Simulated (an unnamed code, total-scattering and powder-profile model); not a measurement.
# Cell from a noisy scan: InMoS4

Simulated profile: kinematic lines, pseudo-Voigt shape with a Gaussian part from the instrument and a Lorentzian part 0.9λ/(D cos θ) + 4ε tan θ from the sample; no absorption or asymmetry.

Set-up: Cu Kα1 X-rays, λ = 1.5406 Å; 10° to 70° in steps of 0.02°; instrument width H² = U tan²θ + V tan θ + W with U = 0.0245, V = -0.00319, W = 0.00675 deg²; strongest peak 30000 counts, Poisson noise, background 5 % of it at low angle. The phase is pure InMoS4. The structure is made up (other elements in a known structure type) and was relaxed with DFT (PBE) in that symmetry; it need not be stable. Peaks picked from the smoothed scan:

| 2θ (°) | height | FWHM (°) |
| --- | --- | --- |
| 20.407 | 100.0 | 0.138 |
| 21.421 | 77.4 | 0.135 |
| 28.432 | 85.4 | 0.141 |
| 29.755 | 15.9 | 0.140 |
| 31.835 | 8.9 | 0.141 |
| 32.516 | 22.3 | 0.157 |
| 32.689 | 11.4 | 0.050 |
| 34.020 | 2.5 | 0.139 |
| 38.689 | 1.5 | 0.177 |
| 41.074 | 68.1 | 0.150 |
| 41.501 | 19.1 | 0.123 |
| 42.164 | 48.4 | 0.146 |
| 43.639 | 19.9 | 0.153 |
| 45.298 | 0.5 | 0.229 |
| 47.161 | 7.1 | 0.158 |
| 48.626 | 13.0 | 0.155 |
| 49.506 | 15.3 | 0.157 |
| 50.500 | 0.7 | 0.150 |
| 51.996 | 43.7 | 0.161 |
| 53.691 | 2.2 | 0.097 |
| 54.081 | 11.1 | 0.162 |
| 54.527 | 9.5 | 0.144 |
| 55.022 | 1.4 | 0.131 |
| 58.830 | 3.8 | 0.178 |
| 59.818 | 5.6 | 0.169 |
| 60.612 | 2.3 | 0.158 |
| 61.795 | 6.7 | 0.180 |
| 62.287 | 4.0 | 0.163 |
| 63.120 | 0.8 | 0.150 |
| 64.201 | 5.3 | 0.186 |
| 64.724 | 1.8 | 0.182 |
| 66.524 | 6.3 | 0.180 |
| 67.773 | 3.3 | 0.113 |
| 68.096 | 8.0 | 0.172 |
| 68.582 | 8.6 | 0.232 |

Picked widths are read at half the prominence, so those of peaks with close neighbours or at the end of the range are artefacts.

Q: What cell do the peaks give, and how far can it be trusted?

On orthorhombic axes (1/d² = h²/a² + k²/b² + l²/c²) the peaks free of neighbours at other d are 20.407° = 020, 21.421° = 200, 28.432° = 111, 29.755° = 220, 31.835° = 021, 34.020° = 310, 41.074° = 131, 41.501° = 040, 42.164° = 311, 43.639° = 400, 47.161° = 240, 49.506° = 002, 51.996° = 331, 54.081° = 022, 54.527° = 202, 58.830° = 222, 59.818° = 151, 60.612° = 132. Least squares on the picked positions gives a = 8.2898 Å, b = 8.6968 Å, c = 3.6794 Å, r.m.s. 0.0038° in 2θ. The other picked peaks are weak, overlap or lie at the end of the range, and are left out of the fit.

The simulation used a = 8.2898 Å, b = 8.6969 Å, c = 3.6794 Å in Cmmm, with crystallites of 100 nm; 41 lines above 0.2 % of the strongest lie in the range and 35 maxima were picked. The fitted edges miss the true ones by up to 0.0001 Å.

All indices obey h+k=2n, so the lattice is C-centred (C). The space group sets no further condition on zones or rows. Absences alone leave C222, Cmm2, C2mm, Cm2m and Cmmm; intensities must choose among them. The listed lines don't settle it: they also obey conditions that the true group lacks (for one, 00l: l=2n), since the lines that break them are weak, overlapped or out of range. Groups such as C222_1, each with conditions of its own, can't be excluded from this list.

Cost of the run (unnamed code, cell relaxation, PBE, InMoS4, 6 atoms, k-mesh 5×5×8, cutoff 420 eV): 20 s of wall time on 4 threads of Intel Xeon Platinum 8488C (Sapphire Rapids), shared host.

[A formula made up here can match a known compound.]
